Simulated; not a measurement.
**Functionals, potentials and the resistivity of LaC2 (I4/mmm)**

Wanted: the spread of λ and resistivity of LaC2 (I4/mmm) over levels of theory. The first relaxation steps of the session are not shown, so no cell shown is the starting entry, unless a step says so.

Program: an electronic-structure code. Level of theory: DFT PBEsol, scalar-relativistic, plane waves, PAW, in the first sound run; inputs show where later runs differ. Results are calculated unless marked as measured.

**1. The cell after earlier relaxation steps**

Symmetry: I4/mmm, No. 139, tetragonal system. The conventional cell has a = 3.890 Å, b = 3.890 Å, c = 6.533 Å, α = 90.00°, β = 90.00°, γ = 90.00°. La has 10 C at 2.62 to 2.83 Å nearest. Nearest to C lie 1 C at 1.29 Å and 5 La at 2.62 to 2.83 Å. Farther neighbours are not listed.

**2. Relaxing tightly for phonons**

Phonons are second derivatives about the minimum, so the remaining forces must be small: the thresholds are tightened. Earlier relaxation steps are not shown.

Input file input.yaml:

```yaml
crystal:
  lattice:
    - [-1.9449940157, 1.9449940157, 3.2663983644]
    - [1.9449940157, -1.9449940157, 3.2663983644]
    - [1.9449940157, 1.9449940157, -3.2663983644]
  atoms:
    - { symbol: La, position: [0.0, 0.0, 0.0] }
    - { symbol: C, position: [0.4009543691, 0.4009543691, 0.0] }
    - { symbol: C, position: [0.5990456309, 0.5990456309, 0.0] }
kpoints:
  mp_grid: { grid: [9, 9, 9] }
hamiltonian:
  xc: pbesol
scf:
  occupations: { method: methfessel_paxton, width: 0.2 }
output:
  forces: true
  stress: true
  eigenvalues: true
relax:
  adjacent_minimum: "off"
  f_tol: 0.001
  max_steps: 60
  cell: { stress_tol: 0.01 }
```

Launch:

```sh
$ dft run input.yaml --threads 8 --pin off --max-ram 16384MiB --backend cpu --events-out ev --progress --plain --runs-dir out
```

Numbers of over 12 decimals in the logs are rounded to 6 here.

What it wrote:

```text
[the first part of the log is left out]
  E_paw        = -5519.084052  (= ΣΔE_a)
  E_vpaw       = -78.180829  (= ΣTr[D̂ρ^β])
  E_aug_tail   = 0.000013  (compensation charges beyond the density's cutoff)
  E_ewald      = -1074.853427
  E_core_change = 0.211710  (= ΣΔE_core)
  E_smearing   = -0.001950  (= −TS)
  E_closure    = 0.000000  (closes the sum)
  Σ components = -6655.031138   (vs F -6655.031138, Δ=0.00e0)
--- Forces (eV/Å), atoms counted from 1 ---
  atom   1  La    -0.00000000     0.00000000     0.00000000
  atom   2  C      0.00000000    -0.00000000     0.00000036
  atom   3  C     -0.00000000     0.00000000    -0.00000036
  max |Σ_I F_I| component: 1.48e-31 eV/Å
--- Stress (GPa, compression-positive) ---
        0.000202       0.000000       0.000000
        0.000000       0.000202       0.000000
        0.000000       0.000000      -0.000585
  P = ⅓ Tr σ = -0.0001 GPa (-0.001 kbar)
--- Band table (eV; the first three rows and the last of 75) ---
  k-point 0: bands = ["-21.6788", "-5.1844", "-5.1844", "-5.0620", "-4.0969", "5.7323", "5.7812", "7.4750", "7.4750", "10.4997", "10.4997", "11.1658", "12.6254", "13.2922"]
  k-point 1: bands = ["-21.6622", "-5.6272", "-5.2483", "-5.0899", "-3.5839", "5.6304", "5.8061", "6.8783", "7.4234", "10.0756", "11.0154", "11.6291", "12.8403", "13.2427"]
  k-point 2: bands = ["-21.6205", "-6.0798", "-5.4064", "-5.1616", "-3.1482", "5.5032", "5.7120", "6.5678", "7.4032", "9.3094", "12.0979", "12.4939", "13.0807", "13.1113"]
  k-point 74: bands = ["-21.6035", "-5.8471", "-5.6210", "-5.3415", "-3.7513", "5.2781", "7.0269", "7.1359", "7.9699", "10.1922", "12.9729", "13.0055", "13.1120", "13.1239"]
--- Relaxed structure (6 steps of the walk, 5 accepted, 2 SCFs on fresh bases) ---
  F+E_penalty+E_count = -6655.03113849 eV   max|allowed force component| = 3.635e-7 eV/Å   (the final SCF, on the basis selected at the relaxed cell)
  cell:  # Å, volume = 49.4497 Å³
    - [-1.945889, 1.945889, 3.264883]
    - [1.945889, -1.945889, 3.264883]
    - [1.945889, 1.945889, -3.264883]
  atoms:
    - { symbol: La, position: [0, 0, 0] }
    - { symbol: C, position: [0.400940, 0.400940, 0] }
    - { symbol: C, position: [0.599060, 0.599060, 0] }
```

The job ended after 4.6 s (8 threads of Arm Neoverse V1, shared host; peak memory 0.34 GiB).

Little changed from the start: no atom moved by 0.005 Å and no cell edge by 0.1 %.

Numbers from this step:

* pressure: -6.06e-5 GPa
* volume per atom: 16.48 Å³
* metallic on mesh: yes
* gap on the k-mesh: 0 eV

The largest force is now zero by symmetry and the largest stress component 5.9e-4 GPa.

**3. Relaxing tightly for phonons (LDA, PAW)**

The cell is relaxed at this level, with tight thresholds.

This step: DFT LDA, scalar-relativistic, plane waves, PAW.

Edit input.yaml of step 2 so:

```diff
@@ -12,3 +12,3 @@
 hamiltonian:
-  xc: pbesol
+  xc: lda
 scf:
```

Total energies of two functionals don't compare.

What it wrote:

```text
[the first part of the log is left out]
  E_paw        = -5427.141110  (= ΣΔE_a)
  E_vpaw       = -81.741875  (= ΣTr[D̂ρ^β])
  E_aug_tail   = 0.000017  (compensation charges beyond the density's cutoff)
  E_ewald      = -1082.624817
  E_core_change = 0.448381  (= ΣΔE_core)
  E_smearing   = -0.001812  (= −TS)
  E_closure    = -0.000000  (closes the sum)
  Σ components = -6562.421213   (vs F -6562.421213, Δ=0.00e0)
--- Forces (eV/Å), atoms counted from 1 ---
  atom   1  La    -0.00000000     0.00000000     0.00000000
  atom   2  C     -0.00000000    -0.00000000    -0.00014367
  atom   3  C      0.00000000     0.00000000     0.00014367
  max |Σ_I F_I| component: 4.16e-17 eV/Å
--- Stress (GPa, compression-positive) ---
       -0.002048      -0.000000       0.000000
       -0.000000      -0.002048      -0.000000
       -0.000000       0.000000      -0.000986
  P = ⅓ Tr σ = -0.0017 GPa (-0.017 kbar)
--- Band table (eV; the first three rows and the last of 75) ---
[...]
--- Relaxed structure (6 steps of the walk, 5 accepted, 2 SCFs on fresh bases) ---
[...]
cell:  # Å, volume = 48.3849 Å³
    - [-1.930014, 1.930014, 3.247353]
    - [1.930014, -1.930014, 3.247353]
    - [1.930014, 1.930014, -3.247353]
  atoms:
    - { symbol: La, position: [0, 0, 0] }
    - { symbol: C, position: [0.401108, 0.401108, 0] }
    - { symbol: C, position: [0.598892, 0.598892, 0] }
```

Run time: 4.8 s. Hardware: 8 threads; peak memory 0.36 GiB.

Relaxation path:

```
step  energy less that of the first step (eV)  largest force component (eV/Å)  pressure (GPa)  volume (Å³)
   1                                   0.0000                          0.5121           -2.81        49.43
   2                                   0.0283                          0.3293            5.69        46.04
   3                                  -0.0106                          0.1360           -0.32        48.48
   4                                  -0.0110                          0.0112            0.01        48.40
   5                                  -0.0109                          0.0002            0.00        48.40
   6                                  -0.0093                          0.0012           -0.04        48.40
   7                                  -0.0094                          0.0001            0.00        48.38
   8                                  -0.0093                          0.0001            0.00        48.38
```

The log counts 2 steps on a newly chosen plane-wave basis, not all of them marked here; energy and pressure can jump at such steps. Relaxation step 2 was tried and not accepted.

```
conventional cell, symmetrised  before  after  change
                         a (Å)   3.890  3.860  -0.8 %
                         b (Å)   3.890  3.860  -0.8 %
                         c (Å)   6.533  6.495  -0.6 %
              volume (Å³/atom)   16.48  16.13  -2.1 %
```

The relaxed structure:

```xyz
3
Lattice="-1.9300 1.9300 3.2474 1.9300 -1.9300 3.2474 1.9300 1.9300 -3.2474" Properties=species:S:1:pos:R:3 pbc="T T T"
La    0.0000    0.0000    0.0000
C     0.0000    0.0000    2.6051
C     0.0000    0.0000    3.8896
```

This step gave:

```yaml
pressure: -0.001694 GPa
volume_per_atom: 16.13 Å³
```

The largest force is now 1.4e-4 eV/Å and the largest stress component 0.0020 GPa, small enough for phonons.

**4. Electron–phonon run: LDA at its own relaxed cell**

The functional sets the lattice constant, the bands and the force constants.

Input file input.yaml:

```yaml
crystal:
  lattice:
    - [-1.9300136535, 1.9300136535, 3.247352677]
    - [1.9300136535, -1.9300136535, 3.247352677]
    - [1.9300136535, 1.9300136535, -3.247352677]
  atoms:
    - { symbol: La, position: [0.0, 0.0, 0.0] }
    - { symbol: C, position: [0.4011082156, 0.4011082156, 0.0] }
    - { symbol: C, position: [0.5988917844, 0.5988917844, 0.0] }
kpoints:
  mp_grid: { grid: [9, 9, 9] }
hamiltonian:
  xc: lda
scf:
  occupations: { method: methfessel_paxton, width: 0.2 }
output:
  eigenvalues: true
phonons:
  method: dfpt
  qmesh: [3, 3, 3]
  temperatures: { t_max: 1000, t_step: 50 }
  qpath:
    path:
      - [[0.0, 0.0, 0.0], [0.0, 0.0, 0.5], [0.25, 0.25, 0.25], [0.0, 0.5, 0.0], [0.0, 0.0, 0.0], [0.5, 0.5, -0.5], [0.33830837, 0.66169163, -0.33830837]]
      - [[-0.33830837, 0.33830837, 0.33830837], [0.0, 0.0, 0.0]]
      - [[0.0, 0.0, 0.5], [-0.17661674, 0.17661674, 0.5]]
      - [[0.5, 0.5, -0.17661674], [0.5, 0.5, -0.5]]
    npoints: 10
  electrical_resistivity:
    mesh: [12, 12, 12]
    temperatures: [20.0, 50.0, 80.0, 100.0, 150.0, 200.0, 273.0, 300.0, 400.0, 500.0, 600.0, 800.0]
  superconductivity: { mesh: [12, 12, 12], eliashberg_equations: false }
```

What it wrote:

```text
[...]
Crystal: 3 atoms, lattice volume = 48.385 Å³
Basis set: ecut = 420 eV, 943 PW (Γ), exchange–correlation on 60×60×60 points (8 copies of the dense FFT grid, shifted against one another)
Bands: 14, of which v1, the nominal top of the filled ones, is band 10 counted from 1 (9 counted from 0)
Symmetry: 16 space group operations
k-points: 75 of 729
[...]
SCF iter   1: F=—  HF=-6562.426529 eV  |F-HF|=—  |Δ(HF+E_count)|=         —  Δρ=5.66e-3  dr2=1.44e-2  ethr=1.77e-3  ⟨swp⟩=4.0  Hψ=4685  notcnv=0
[...]
SCF iter   9: F=-6562.421215 eV  HF=-6562.421215 eV  |F-HF|=2.73e-12  |Δ(HF+E_count)|=    0.00e0  S|Δr|=    0.00e0  Δρ=4.11e-8  dr2=9.93e-13  ethr=1.00e-12  ⟨swp⟩=7.0  Hψ=5179  notcnv=0
SCF 1 converged in 9 iterations: F = -6562.421215 eV  dr2 = 9.93e-13
[...]
phonons: the bands overlap, so this run is a metal and interpolates without the dipole-dipole term. If the crystal is really an insulator or semiconductor, its LO-TO splitting is missing
NSCF: frozen V_eff on 75 k-points
[...]
DFPT response loops at q = (0, 0, 0) (fractional): preconditioner auto → Kerker (q_TF=auto, 2.335 Å⁻¹) (partly filled bands, converged f_vac=0.000); β = 1.00, the filter's whole step (`scf.mixing.beta` (0.50) is not read by the response loops under this deck's `scf.mixing.preconditioner`; to damp them name `kerker` or `kerker_dos`, under which they read `scf.mixing.beta`, and type it under 1.00, their step now; both keys bind the ground state too); Broyden in place of MSR1
[...]
SCF iter   1: F=—  HF=-6562.426529 eV  |F-HF|=—  |Δ(HF+E_count)|=         —  Δρ=5.66e-3  dr2=1.44e-2  ethr=1.77e-3  ⟨swp⟩=4.0  Hψ=4685  notcnv=0
[...]
SCF iter   9: F=-6562.421215 eV  HF=-6562.421215 eV  |F-HF|=1.82e-12  |Δ(HF+E_count)|=    0.00e0  S|Δr|=    0.00e0  Δρ=4.07e-8  dr2=9.77e-13  ethr=1.00e-12  ⟨swp⟩=2.3  Hψ=2121  notcnv=0
SCF 2 converged in 9 iterations: F = -6562.421215 eV  dr2 = 9.77e-13
[...]
SCF converged after 9 iterations
Stability not checked: this state was not tested for a lower state beside it, because cold or Methfessel-Paxton smearing, or corrected tetrahedra, fill the levels in a way that the test cannot read (fill_not_monotonic; see scf.lower_state_search)
Free energy (F): -6562.421215 eV
[...]
Internal energy: -6562.419403 eV  (E = F + TS)
E sigma→0 (E₀):  -6562.420762 eV
Entropy (-TS):   -0.001812 eV (-0.604 meV/atom)
Fermi energy:    10.710540 eV
[...]
--- Band table (eV; the first three rows and the last of 75) ---
  k-point 0: bands = [... 6 lower, 5.9698, 7.5461, 7.5461, 10.5959, 10.5959, 11.2381, 12.7273, 13.4118]
  k-point 1: bands = [... 6 lower, 5.8646, 6.9332, 7.4975, 10.1610, 11.1240, 11.7123, 12.9505, 13.3709]
  k-point 2: bands = [... 6 lower, 5.7626, 6.6266, 7.4887, 9.3791, 12.2116, 12.5933, 13.2009, 13.2307]
  k-point 74: bands = [... 6 lower, 7.1095, 7.2191, 8.0716, 10.2624, 13.0860, 13.1173, 13.2236, 13.2359]
--- Phonons (Γ-DFPT): 4 representative perturbations + reference (Σ response iterations 16) ---
  ASR residual: 1.230e-5 → 0.000e0 eV/Å²; symmetrization residual: 5.660e-8 eV/Å²
  ASR residual per site (eV/Å²): 1.23e-5 3.87e-6 3.87e-6
  Γ frequencies (cm⁻¹): 0.00 0.00 0.00 299.28 299.28 344.71 355.99 355.99 1685.76
--- Phonons (arbitrary-q DFPT): 6 irreducible q on the 3×3×3 mesh ---
  q = [0.0000, 0.0000, 0.0000] (star 1, of the zone-centre solve; hermiticity 1.74e-9, symmetrization 4.83e-15): -0.00 0.00 0.00 299.28 299.28 344.71 355.99 355.99 1685.76
  q = [0.0000, 0.0000, 0.3333] (star 4, 4 solved perturbations in 1260 linear systems a pass and spin channel, the states on 405 of 729 k-point pairs; hermiticity 7.62e-10, symmetrization 6.42e-15): 69.38 83.95 121.69 278.41 311.06 326.08 334.40 345.32 1653.91
  q = [0.0000, 0.3333, 0.0000] (star 8, 6 solved perturbations on 405 of 729 k-point pairs; hermiticity 1.85e-9, symmetrization 1.53e-14): 82.26 112.23 114.65 298.19 307.61 347.76 348.17 372.65 1641.71
[...]
sum rule: each row above includes the acoustic sum rule's correction from the zone centre's row sums; it moved no ω² by more than (0.30 cm⁻¹)²
  mesh force constants: q→R imaginary residual 0.00e0; ASR residual 1.230e-5 → 0.000e0 eV/Å²; symmetrization residual 1.421e-14 eV/Å²
  interpolated dispersion: 94 rows × 9 modes
  density of states and harmonic sums: on the 21×21×24 q-mesh, interpolated from the force constants of a 3×3×3 supercell (no non-analytic term)
  largest difference from the sums on the solved wave vectors: F 2.94e-2 eV, S 3.89e-5 and C_V 9.60e-6 eV/K
  zero-point energy: 0.221589 eV/cell   skipped modes (ω ≤ 0): 3   left out of the sums: 3.15e-5 of the cell's modes: C_V's classical limit lies that fraction below 3 k_B per atom; for a crystal, a wire or a layer, F and S can be off by more, and a phonons.interpolated_qmesh denser along its periods is the remedy for the sampling
--- Electrical resistivity: potentials and phonons of a 3×3×3 supercell ---
  scattering by harmonic phonons alone, with no dipole-dipole term; scattering by other electrons, impurities, surfaces and spin disorder is left out, and so is spin–orbit coupling
  the resistivity is that of a variational response, whose dependence on the energy is improved iteratively
  at the Fermi level of each mesh (of a tensor a third of its trace):
           mesh   spin    states/(eV spin)  plasma energy (eV)         λ      λ_tr    ħω_log (meV)
       12×12×12                     0.5184              5.6683    0.4838    0.4929          21.413
          6×6×6                     0.6271              5.4530    0.5696    0.5932          21.211
          3×3×3                     0.4606              5.3491    0.3658    0.3963          24.801
  resistivity on the deck's mesh, µΩ·cm:
     T (K)       trace/3  mesh converged            xx            yy            zz    lowest order   relaxation time
     20.00     1.7895e-2              no     2.0420e-2     2.0420e-2     1.2846e-2       4.5280e-2         1.9406e-2
     50.00     6.7936e-1              no     7.7295e-1     7.7295e-1     4.9219e-1       8.5734e-1         6.4697e-1
     80.00      1.9996e0              no      2.2760e0      2.2760e0      1.4469e0        2.2244e0          1.8602e0
    100.00      3.0611e0              no      3.4820e0      3.4820e0      2.2194e0        3.3395e0          2.8468e0
    150.00      6.1772e0              no      7.0186e0      7.0186e0      4.4945e0        6.5571e0          5.7636e0
    200.00      9.5377e0              no      1.0830e1      1.0830e1      6.9537e0        9.9648e0          8.9157e0
    273.00      1.4399e1              no      1.6340e1      1.6340e1      1.0515e1        1.4901e1          1.3476e1
    300.00      1.6161e1              no      1.8337e1      1.8337e1      1.1807e1        1.6699e1          1.5129e1
    400.00      2.2560e1              no      2.5584e1      2.5584e1      1.6512e1        2.3261e1          2.1128e1
    500.00      2.8834e1              no      3.2679e1      3.2679e1      2.1145e1        2.9723e1          2.7000e1
    600.00      3.5029e1              no      3.9674e1      3.9674e1      2.5738e1        3.6124e1          3.2791e1
    800.00      4.7231e1              no      5.3432e1      5.3432e1      3.4829e1        4.8805e1          4.4180e1
  mean free path at 20 K (of a tensor a third of its trace): 11358 nm by what each carries, 7235 by the Fermi surface alone
  Hall coefficient in a weak field at 20 K (a third of the trace): -3.814e-10 m³/C (as a tensor it moves by 21.2 % between the two finest meshes); by each state's relaxation time: -3.811e-10 m³/C; by a constant relaxation time: -2.659e-10 m³/C
[...]
the resistivity times a path that all electrons share, by the Fermi surface of the deck's mesh alone (a third of the trace): 1.281e-15 Ω·m²
  not converged in the mesh (λ; λ_tr; the resistivity at 20 K by 98.81 %; the resistivity at 50 K by 49.04 %; the resistivity at 80 K by 41.86 %; the resistivity at 100 K by 40.18 %; the resistivity at 150 K by 38.41 %; the resistivity at 200 K by 37.86 %; the resistivity at 273 K by 37.80 %; the resistivity at 300 K by 37.88 %; the resistivity at 400 K by 38.27 %; the resistivity at 500 K by 38.54 %; the resistivity [...]
  vibrations of 27 cells: unjudged by the run; compare a larger repeat
  the changes of the potential over all sites missed a rigid shift's by 0.00 % (the site terms' by 0.01 %)
--- Superconductivity: potentials and phonons of a 3×3×3 supercell ---
  pairing by harmonic phonons, in the closed forms alone; spin fluctuations are left out, and so is spin–orbit coupling
           mesh         λ    ħω_log (meV)  μ* declared at (meV)
       12×12×12    0.4838          21.413               42.718
          6×6×6    0.5696          21.211               42.960
          3×3×3    0.3658          24.801               44.591
  λ by the species' shares of the modes' patterns: La 0.2421, C 0.2417
  transition temperature on the deck's mesh (K), isotropic and anisotropic, restricted to the Fermi surface (FSR) and over the full bandwidth (FBW), and the last with the density of states resolved in a narrower window:
        μ*   McMillan   Allen–Dynes      iso. FSR      iso. FBW    aniso. FSR    aniso. FBW  narrow window
      0.08      3.561         3.658             -             -             -             -              -
      0.10      2.642         2.706             -             -             -             -              -
      0.12      1.869         1.911             -             -             -             -              -
      0.13      1.539         1.572             -             -             -             -              -
      0.14      1.246         1.271             -             -             -             -              -
      0.16      0.770         0.784             -             -             -             -              -
      0.20      0.210         0.213             -             -             -             -              -
  not judged without the Eliashberg equations: between neighbouring meshes, the two finest first, λ moves by 17.74 % and 35.78 %
  vibrations of 27 cells: unjudged by the run; compare a larger repeat
[...]
```

Elapsed: 6.3 min, on 8 threads; peak memory 4.6 GiB; 49 min of CPU time.

This step gave:

```
zero point energy                                                              : 0.2216 eV/cell
share of imaginary modes in the plain interpolation between solved wavevectors : 0
highest frequency, solved or plainly interpolated                              : 1686 cm⁻¹
Debye temperature (second moment)                                              : 1114 K
resistivity at 300 K                                                           : 16.16 μΩ cm, mean of the axes
coupling constant λ                                                            : 0.4838
density of states at the Fermi level                                           : 0.5184 states/eV a spin and cell
log mean phonon energy ħω_log                                                  : 21.41 meV
transport coupling constant λ_tr                                               : 0.5109, 0.5109, 0.4569 (xx, yy, zz)
Drude plasma energy                                                            : 5.327, 5.327, 6.296 eV (xx, yy, zz)
resistivity times mean free path                                               : 14.23, 14.23, 9.973 × 10⁻¹⁶ Ω m² (xx, yy, zz)
second-moment phonon energy ħω₂                                                : 42.72 meV
```

(Continued in part 2 of 4.)

[Logs are printed without paths, hosts, clocks, repeated set-up lines and the standing remarks that a program may print on its own settings, such as how far it seeks lower states.]

[Hosts, paths, dates, database ids (printed as entryN), source tags and the programs' standing remarks are cut or masked in the printed files.]
